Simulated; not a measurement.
# 3-layer 1T-MnSe2 (AA) in a perpendicular field

Aim: how the 3-layer 1T-MnSe2 (AA) screens a field along its normal, and what the field does to its bands. A positive field points along +c.

Calculated with an electronic-structure code; plane-wave DFT, PBE-D3(BJ), built-in PAW.

Most raw output is cut from this account.

## Step 1: The structure

The cell holds 9 atoms: 6 Se and 3 Mn. Its edges and angles: a = 3.490 Å, b = 3.490 Å, c = 60.582 Å, α = 90.0°, β = 90.0°, γ = 120.0°. Regions: layer 1: 1T-MnSe2, 3 atoms (2 Se and 1 Mn); layer 2: 1T-MnSe2, 3 atoms (2 Se and 1 Mn); layer 3: 1T-MnSe2, 3 atoms (2 Se and 1 Mn). Vacuum lies along c.

## Step 2: Relaxing the slab

The starting cell is a guess, so the in-plane lattice and the atoms are relaxed first, with the slab cut off from its images along the normal.

input.yaml

```yaml
crystal:
  lattice:
    - [3.49, 0.0, 0.0]
    - [-1.745, 3.0224286592, 0.0]
    - [0.0, 0.0, 60.5819039847]
  atoms:
    - { symbol: Se, position: [0.6666666667, 0.3333333333, 0.3780006651] }
    - { symbol: Mn, position: [0.0, 0.0, 0.4016103115], spin: 4.0 }
    - { symbol: Se, position: [0.3333333333, 0.6666666667, 0.4252199579] }
    - { symbol: Se, position: [0.6666666667, 0.3333333333, 0.4763903536] }
    - { symbol: Mn, position: [0.0, 0.0, 0.5], spin: 4.0 }
    - { symbol: Se, position: [0.3333333333, 0.6666666667, 0.5236096464] }
    - { symbol: Se, position: [0.6666666667, 0.3333333333, 0.5747800421] }
    - { symbol: Mn, position: [0.0, 0.0, 0.5983896885], spin: 4.0 }
    - { symbol: Se, position: [0.3333333333, 0.6666666667, 0.6219993349] }
  periodic: [true, true, false]
magnetization:
  spin_polarized: true
kpoints:
  mp_grid: { grid: [12, 12, 1] }
hamiltonian:
  xc: pbe
  dispersion: d3bj
scf:
  occupations: { method: fermi_dirac, width: 0.05 }
  convergence: { dr2_threshold: 1.0e-09 }
relax:
  f_tol: 0.004
  max_steps: 90
  cell: {}
output:
  write_potential: true
  write_density: true
  volumetric_format: npy
```

Run with:

```bash
> dft run input.yaml --threads 4 --pin off --max-ram 12288MiB --backend cpu --events-out ev --progress --plain --runs-dir out
```

Elapsed: 8.4 min, on 4 threads of Arm Neoverse N1, shared host; peak memory 2.6 GiB.

Relaxation path:

```
step  energy less that of the first step (eV)  largest force component (eV/Å)  volume (Å³)
   1                                   0.0000                          0.1026       639.03
   2                                  -0.0415                          0.1364       623.83
   3                                  -0.0392                          0.2049       619.32
   4                                  -0.0462                          0.0104       620.97
   5                                  -0.0463                          0.0019       620.71
  6*                                  -0.0455                          0.0019       620.71
```

Relaxation steps marked * repeat the geometry before them on a plane-wave basis chosen anew for their cell, so energy and pressure can jump there. Relaxation step 3 was tried and not accepted.

Forces are held to the 12 operations that the run works with; a distortion that breaks them can't arise in this run.

```csv
cell as run,before,after,change
a (Å),3.490,3.440,-1.4 %
b (Å),3.490,3.440,-1.4 %
```

The atoms that moved most (Å, along periodic axes as changes of fractional coordinates times the final cell, across vacuum about the mean position):

```csv
atom,dx,dy,dz,length
Mn2,0.000,0.000,0.197,0.197
Mn8,0.000,0.000,-0.197,0.197
Se3,0.000,0.000,0.197,0.197
Se7,0.000,0.000,-0.197,0.197
Se1,0.000,0.000,0.175,0.175
Se9,0.000,0.000,-0.175,0.175
```

Numbers from this step:

```
energy at zero smearing : -44517.9432 eV
total moment            : 8.192 μB
```

Site moment by atom:

```
atom  site moment (μB)
 Se1             -0.06
 Mn2              2.72
 Se3             -0.06
 Se4             -0.06
 Mn5              2.70
 Se6             -0.06
 Se7             -0.06
 Mn8              2.72
 Se9             -0.06
```

The lattice constant a goes from 3.490 to 3.440 Å.

## Step 3: Atoms held, field 0

A sawtooth potential applies the field, turning back in the middle of the vacuum. With the dipole correction the typed value is the field outside the slab. The induced dipole is small, so the SCF threshold is tight.

The cell differs from the one that the last finished run ended in (c 60.582 → 32.432 Å).

input.yaml

```yaml
crystal:
  lattice:
    - [3.4395975368, 0.0, 0.0]
    - [-1.7197987684, 2.9787788457, 0.0]
    - [0.0, 0.0, 32.4316687818]
  atoms:
    - { symbol: Se, position: [0.6666666667, 0.3333333333, 0.2775065341], spin: -0.06 }
    - { symbol: Mn, position: [0.0, 0.0, 0.3222963936], spin: 2.72 }
    - { symbol: Se, position: [0.3333333333, 0.6666666667, 0.3663745381], spin: -0.06 }
    - { symbol: Se, position: [0.6666666667, 0.3333333333, 0.4557860223], spin: -0.06 }
    - { symbol: Mn, position: [0.0, 0.0, 0.5], spin: 2.7 }
    - { symbol: Se, position: [0.3333333333, 0.6666666667, 0.5442139777], spin: -0.06 }
    - { symbol: Se, position: [0.6666666667, 0.3333333333, 0.6336254619], spin: -0.06 }
    - { symbol: Mn, position: [0.0, 0.0, 0.6777036064], spin: 2.72 }
    - { symbol: Se, position: [0.3333333333, 0.6666666667, 0.7224934659], spin: -0.06 }
magnetization:
  spin_polarized: true
kpoints:
  mp_grid: { grid: [18, 18, 1] }
  band_path:
    path: [[0, 0, 0], [0.5, 0, 0], [0.33333333, 0.33333333, 0], [0, 0, 0]]
    npoints: 16
hamiltonian:
  xc: pbe
  dispersion: d3bj
scf:
  occupations: { method: fermi_dirac, width: 0.02585 }
  convergence: { dr2_threshold: 1.0e-10 }
efield:
  axis: 3
  dipole_correction: true
  ramp_position: 0.97
  ramp_width: 0.06
  amplitude: 0
output:
  dos: { projected: true, e_range: [-6, 5] }
  bader: true
  write_potential: true
  write_density: true
  volumetric_format: npy
  elf: true
```

Run time: 5.3 min. Hardware: 4 threads; peak memory 2.5 GiB; 21 min of CPU time.

This step gave:

* energy at zero smearing: -44517.9485 eV
* total moment: 8.143 μB
* work function, upper face: 5.074 eV
* dipole along the normal: 1.16e-7 e·Å

Running mean over a fixed 2.7 Å (it still follows the layers) of the planar mean; the ramp of the sawtooth is left out. Table of electron's electrostatic potential energy less the Fermi level by z:

z (Å), electron's electrostatic potential energy less the Fermi level (eV) and a bar from the least value:
```
        4       5.07 ##############################
        5       5.07 ##############################
        6       5.02 ##############################
        7       4.11 ############################
        8       0.85 ###################
        9      -3.46 #########
       10      -6.63 #
       11      -6.59 #
       12      -3.13 #########
       13      -0.39 ################
       14      -0.76 ###############
       15      -4.76 #####
       16      -6.84 
       17      -6.29 #
       18      -2.07 ############
       19      -0.32 ################
       20      -1.36 ##############
       21      -5.71 ###
       22      -6.79 
       23      -5.48 ###
       24      -0.81 ###############
       25       2.82 ########################
       26       4.89 ##############################
       27       5.06 ##############################
       28       5.07 ##############################
       29       5.07 ##############################
```

The density of states has structure finer than the step of the table below, so its rows give means over 0.25 eV, whole bins alone (the curve runs from -6 to 1.99 eV). Peaks (eV: height): total -3.770: 15.2, -3.680: 22.6, -2.750: 15.7, -2.640: 15.2, -2.280: 14.3, 0.890: 20.3, 1.170: 19.3; up -3.820: 9.40, -3.770: 12.7, -3.680: 20.1, -2.860: 7.70, -2.280: 10.8, -2.110: 9.30, -1.810: 8.38; down -4.950: 7.45, -2.750: 9.39, -2.640: 9.98, 0.290: 7.77, 0.950: 16.9, 1.030: 12.3, 1.170: 14.7.

Density of states against energy, zero at the Fermi level; means over each step; values in states/eV a cell:

```
energy (eV)  total    up   down
      -5.75   3.50  1.98   1.51
      -5.50   4.93  3.06   1.87
      -5.25   7.15  4.41   2.74
      -5.00   7.59  3.22   4.37
      -4.75   8.50  4.62   3.89
      -4.50   6.35  2.78   3.57
      -4.25   6.08  3.34   2.74
      -4.00   6.86  5.05   1.82
      -3.75   13.3  10.7   2.52
      -3.50   7.56  4.63   2.93
      -3.25   7.33  3.62   3.71
      -3.00   11.6  5.37   6.25
      -2.75   14.0  5.94   8.11
      -2.50  10.00  5.32   4.68
      -2.25   11.9  8.14   3.72
      -2.00   9.31  5.80   3.52
      -1.75   9.53  5.59   3.94
      -1.50   8.20  5.04   3.16
      -1.25   6.52  4.49   2.03
      -1.00   4.67  3.10   1.57
      -0.75   3.15  2.21  0.938
      -0.50   2.72  1.73  0.994
      -0.25   2.47  1.53  0.936
       0.00   4.02  1.37   2.65
       0.25   7.52  2.14   5.38
       0.50   5.56  2.32   3.25
       0.75   7.75  3.58   4.17
       1.00   16.3  3.16   13.1
       1.25   11.0  4.80   6.17
       1.50   7.60  5.89   1.71
       1.75   5.91  2.40   3.52
```

Projected DOS per atom over height of the atomic layer and energy from the Fermi level. Layers: Se Mn Se Se Mn Se Se Mn Se from below.

Ten even steps from '_' (0.21 states/eV) to '@' (3.74 states/eV), each cell a mean:
```
__::____::____::__
..::....::....::..
..@@....%%....@@..
__==____++____==__
__--____--____--__
__..____..____..__
__________________
__________________
..__..______..__..
..................
::::..::::::..::::
..++....++....++..
::++....==....++::
::++::::++::::++::
..::....::....::..
..==..::==::..==..
..::....::....::..
..................
::..::..__..::..::
..__::::..::::__..
____....__....____
__________________
```
Columns: height of the atomic layer (Å) from 9 to 23.4 (not evenly spaced); rows upwards: energy from the Fermi level (eV) from -5.96 to 1.96.

Projected DOS per atom, spin up over height of the atomic layer and energy from the Fermi level. Layers: Se Mn Se Se Mn Se Se Mn Se from below.

Values in states/eV, 22 rows by 9 columns, each cell a mean:
```
0.22 0.15 0.22 0.23 0.17 0.23 0.22 0.15 0.22
0.60 0.57 0.61 0.68 0.65 0.68 0.61 0.57 0.60
0.37 0.44 0.43 0.33 0.35 0.33 0.43 0.44 0.37
0.34 0.44 0.35 0.28 0.36 0.28 0.35 0.44 0.34
0.26 0.25 0.20 0.23 0.32 0.23 0.20 0.25 0.26
0.19 0.06 0.19 0.27 0.09 0.27 0.19 0.06 0.19
0.21 0.09 0.20 0.23 0.11 0.23 0.20 0.09 0.21
0.28 0.19 0.26 0.24 0.18 0.24 0.26 0.19 0.28
0.43 0.39 0.43 0.34 0.39 0.34 0.43 0.39 0.43
0.49 0.69 0.47 0.42 0.66 0.42 0.47 0.69 0.49
0.50 0.99 0.36 0.43 0.99 0.43 0.36 0.99 0.50
0.35 1.87 0.26 0.30 1.90 0.30 0.26 1.87 0.35
0.31 1.24 0.29 0.27 1.21 0.27 0.29 1.24 0.31
0.33 1.26 0.32 0.38 1.31 0.38 0.32 1.26 0.33
0.27 0.72 0.28 0.27 0.70 0.27 0.28 0.72 0.27
0.58 1.78 0.60 0.59 1.67 0.59 0.60 1.78 0.58
0.35 0.97 0.42 0.39 1.03 0.39 0.42 0.97 0.35
0.32 0.43 0.23 0.31 0.51 0.31 0.23 0.43 0.32
0.60 0.49 0.47 0.39 0.34 0.39 0.47 0.49 0.60
0.47 0.36 0.54 0.56 0.37 0.56 0.54 0.36 0.47
0.23 0.29 0.44 0.39 0.31 0.39 0.44 0.29 0.23
0.16 0.18 0.26 0.26 0.20 0.26 0.26 0.18 0.16
```
Columns: height of the atomic layer (Å) from 9 to 23.4 (not evenly spaced); rows upwards: energy from the Fermi level (eV) from -5.96 to 1.96.

Projected DOS per atom, spin down over height of the atomic layer and energy from the Fermi level. Layers: Se Mn Se Se Mn Se Se Mn Se from below.

Ten even steps from '_' (0.05 states/eV) to '@' (3.30 states/eV), each cell a mean:
```
__::____::____::__
__..____..____..__
__@@____%%____@@__
__==____++____==__
__--____--____--__
__::____::____::__
__________________
__________________
__________________
..__..______..__..
..__....__....__..
..__....__....__..
::::..........::::
::::::::::::::::::
..__....__....__..
______..__..______
__________________
..__....__....__..
..__....__....__..
____....__....____
__________________
__________________
```
Columns: height of the atomic layer (Å) from 9 to 23.4 (not evenly spaced); rows upwards: energy from the Fermi level (eV) from -5.96 to 1.96.

Deep bands are left out, so band numbers here count from the lowest band kept and differ from the log's. Electronic bands along the path, in eV, zero at the Fermi level; # counts the bands kept:

```
  point  up #23  up #25  up #26  up #27  down #13  down #19  down #20  down #21
      Γ    0.23    0.35    0.41    0.41      0.03      0.18      0.18      0.30
halfway   -1.03   -0.55   -0.40   -0.30     -1.66      0.01      0.06      0.07
      M   -1.84   -1.67   -1.66   -1.56     -2.69     -0.28     -0.20     -0.16
halfway   -1.90   -1.61   -1.40   -1.29     -2.74      0.32      0.41      0.48
      K   -1.77   -1.61   -1.45   -1.45     -2.83      0.66      0.70      0.70
halfway   -1.33   -1.00   -0.59   -0.26     -2.17      0.34      0.41      0.44
      Γ    0.23    0.35    0.41    0.41      0.03      0.18      0.18      0.30
```

Spin density in the ca plane at fractional y = 0.000, with atoms of Mn within 0.2 Å of it.

Ten even steps from '0' (0.0 e/Å³) to '9' (4.9 e/Å³), each cell a mean:
```
00000000000000000000000363000000000000146200
00000000000000000000000010000000000000001000
00000000000000000000000000000000000000000000
00000000000000000000000000000000000000000000
00000000000000000000000000000000000000000000
00000000000000000000000000000000000000000000
00000000000000000000000000000000000000000000
00000000000000000000000131000000000000023100
00000000000000000000001594100000000000178300
```
Columns run along c (16.0 Å, from fractional 0.05 to 0.55 of the cell), rows up along a (3.4 Å). Atoms in or near the plane, at fractional coordinates: Mn at (0.32, 0.00), Mn at (0.50, 0.00).

Electrostatic potential energy in the ca plane at fractional y = 0.000, with atoms of Mn within 0.2 Å of it. With pseudopotentials it is smooth inside the atoms' cores, unlike the true potential.

Ten even steps from '0' (-45 eV) to '9' (9 eV), each cell a mean:
```
99999999999999999999984000489999999997200168
99999999999999999999987424789999999998632579
99999999999999999999888878888999999888887888
99999999999999999998788999887899998878899987
99999999999999999998778999877899998778899987
99999999999999999998888888888899999888888888
99999999999999999999988656889999999998765788
99999999999999999999985101689999999998400278
99999999999999999999983000489999999997100058
```
Columns run along c (16.0 Å, from fractional 0.05 to 0.55 of the cell; values clipped at the 3rd and 97th percentile), rows up along a (3.4 Å). Atoms in or near the plane, at fractional coordinates: Mn at (0.32, 0.00), Mn at (0.50, 0.00).

Valence density in the ca plane at fractional y = 0.000, with atoms of Mn within 0.2 Å of it. It is the smooth field of the valence electrons, not physical close to the nuclei.

Values in e/Å³, 5 rows by 16 columns, each cell a mean:
```
 0  0  0  0  0  0  0  0  5  3  0  0  0  0  8  1
 0  0  0  0  0  0  0  0  0  0  0  0  0  0  0  0
 0  0  0  0  0  0  0  0  0  0  0  0  0  0  0  0
 0  0  0  0  0  0  0  0  1  1  0  0  0  0  1  0
 0  0  0  0  0  0  0  0  9  5  0  0  0  0 12  2
```
Columns run along c (16.0 Å, from fractional 0.05 to 0.55 of the cell), rows up along a (3.4 Å). Atoms in or near the plane, at fractional coordinates: Mn at (0.32, 0.00), Mn at (0.50, 0.00).

The work function of the upper face is 5.07 eV.

## Step 4: Atoms held, field 0.05 V/Å

input.yaml, as its differences from that of step 3:

```diff
@@ -33,6 +33,4 @@
   ramp_width: 0.06
-  amplitude: 0
+  amplitude: 0.05
 output:
-  dos: { projected: true, e_range: [-6, 5] }
-  bader: true
   write_potential: true
@@ -40,2 +38 @@
   volumetric_format: npy
-  elf: true
```

Elapsed: 4.7 min, on 4 threads; peak memory 2.5 GiB; 19 min of CPU time.

The dipole is 0.0473 e·Å.

## Step 5: Atoms held, field -0.05 V/Å

input.yaml, as its differences from that of step 4:

```diff
@@ -33,3 +33,3 @@
   ramp_width: 0.06
-  amplitude: 0.05
+  amplitude: -0.05
 output:
```

It took 4.8 min on 4 threads; peak memory 2.5 GiB; 19 min of CPU time.

The dipole is -0.0473 e·Å.

## Step 6: Single point, field 0.1 V/Å

input.yaml, as its differences from that of step 5:

```diff
@@ -31,5 +31,5 @@
   dipole_correction: true
-  ramp_position: 0.97
-  ramp_width: 0.06
-  amplitude: -0.05
+  ramp_position: 0.9661
+  ramp_width: 0.0678
+  amplitude: 0.1
 output:
```

Elapsed: 5 min, on 4 threads; peak memory 2.5 GiB; 20 min of CPU time.

The dipole is 0.0946 e·Å.

## Step 7: Atoms held, field 0.2 V/Å

input.yaml, as its differences from that of step 6:

```diff
@@ -33,3 +33,3 @@
   ramp_width: 0.0678
-  amplitude: 0.1
+  amplitude: 0.2
 output:
```

Wall time 4.8 min (4 threads); peak memory 2.5 GiB.

The dipole is 0.189 e·Å.

## Step 8: Atoms held, field 0.3 V/Å

input.yaml, as its differences from that of step 7:

```diff
@@ -31,6 +31,8 @@
   dipole_correction: true
-  ramp_position: 0.9661
-  ramp_width: 0.0678
-  amplitude: 0.2
+  ramp_position: 0.9639
+  ramp_width: 0.0723
+  amplitude: 0.3
 output:
+  dos: { projected: true, e_range: [-6, 5] }
+  bader: true
   write_potential: true
@@ -38 +40,2 @@
   volumetric_format: npy
+  elf: true
```

Wall time 5.4 min (4 threads); peak memory 2.5 GiB.

The dipole is 0.284 e·Å.

## Step 9: Response, atoms held

This step: plane-wave DFT, PBE-D3(BJ), built-in PAW; response to a field along the normal, atoms held.

The dipoles give the slope, and the difference of two potentials shows where the field is screened.

This step gave:

```
equivalent conductor thickness p/(ε₀AE) : 16.71 Å
distance between the outer atoms        : 14.43 Å
```

The dipole of the cell by applied field:

```csv
applied field (V/Å),dipole of the cell (e·Å)
-0.050,-0.0473
0.000,0
0.050,0.0473
0.100,0.0946
0.200,0.189
0.300,0.284
```

The total moment stays at 8.14 μB for applied field from -0.05 to 0.3 V/Å.

Local field over the applied field, running mean. From the potentials at -0.05 and 0.05 V/Å; running mean over 2.5 Å. The local field over applied field by z:

```
z (Å)  local field over applied field
  4.5                           0.998
  5.0                           0.995
  5.5                           0.985
  6.0                           0.959
  6.5                           0.900
  7.0                           0.785
  7.5                           0.625
  8.0                           0.450
  8.5                           0.275
  9.0                           0.134
  9.5                          0.0538
 10.0                          0.0209
 10.5                         0.00433
 11.0                         0.00229
 11.5                         0.00414
 12.0                         0.00215
 12.5                         0.00170
 13.0                         0.00481
 13.5                         0.00692
 14.0                         0.00696
 14.5                         0.00467
 15.0                         0.00183
 15.5                          1.0e-4
 16.0                         -5.7e-4
 16.5                         -5.2e-4
 17.0                          2.6e-4
 17.5                         0.00218
 18.0                         0.00508
 18.5                         0.00708
 19.0                         0.00676
 19.5                         0.00438
 20.0                         0.00145
 20.5                         0.00242
 21.0                         0.00430
 21.5                         0.00185
 22.0                         0.00585
 22.5                          0.0240
 23.0                          0.0615
 23.5                           0.150
 24.0                           0.299
 24.5                           0.474
 25.0                           0.648
 25.5                           0.805
 26.0                           0.911
 26.5                           0.964
 27.0                           0.987
 27.5                           0.995
 28.0                           0.998
```

Electrons, planar mean, per unit field. Table of induced electron density by z:

z (Å), induced electron density (e/Å³ per V/Å) and a bar from the least value:
```
        5    0.00002 ############
        6    0.00019 #############
        7    0.00125 ###################
        8    0.00347 ##############################
        9    0.00083 ################
       10   -0.00057 #########
       11    0.00034 ##############
       12   -0.00010 ############
       13   -0.00009 ############
       14    0.00010 #############
       15    0.00001 ############
       16   -0.00002 ############
       17   -0.00004 ############
       18   -0.00003 ############
       19    0.00000 ############
       20    0.00010 #############
       21   -0.00018 ###########
       22   -0.00002 ############
       23   -0.00082 ########
       24   -0.00197 ##
       25   -0.00240 
       26   -0.00045 ##########
       27   -0.00006 ############
       28   -0.00001 ############
```

By hand: between -0.05 and 0.05 V/Å the dipole changes by 0.09462 e·Å, a slope of 0.9462 e·Å²/V. A perfect conductor of thickness t has p = ε₀AEt, so t = 180.95 × 0.9462 / 10.246 = 16.71 Å (e/ε₀ = 180.95 V·Å, A in Å²).

The induced dipole is that of a conductor 16.71 Å thick.

(Part 1 of 2 ends here.)

[Logs are printed without paths, hosts, clocks, repeated set-up lines and the standing remarks that a program may print on its own settings, such as how far it seeks lower states.]

[Hosts, paths, dates, database ids (printed as entryN), source tags and the programs' standing remarks are cut or masked in the printed files.]

[Maps of the electrostatic potential energy from the program leave out the sawtooth potential of an applied field or a dipole correction, so their vacuum need not be flat; planar profiles and work functions include it.]
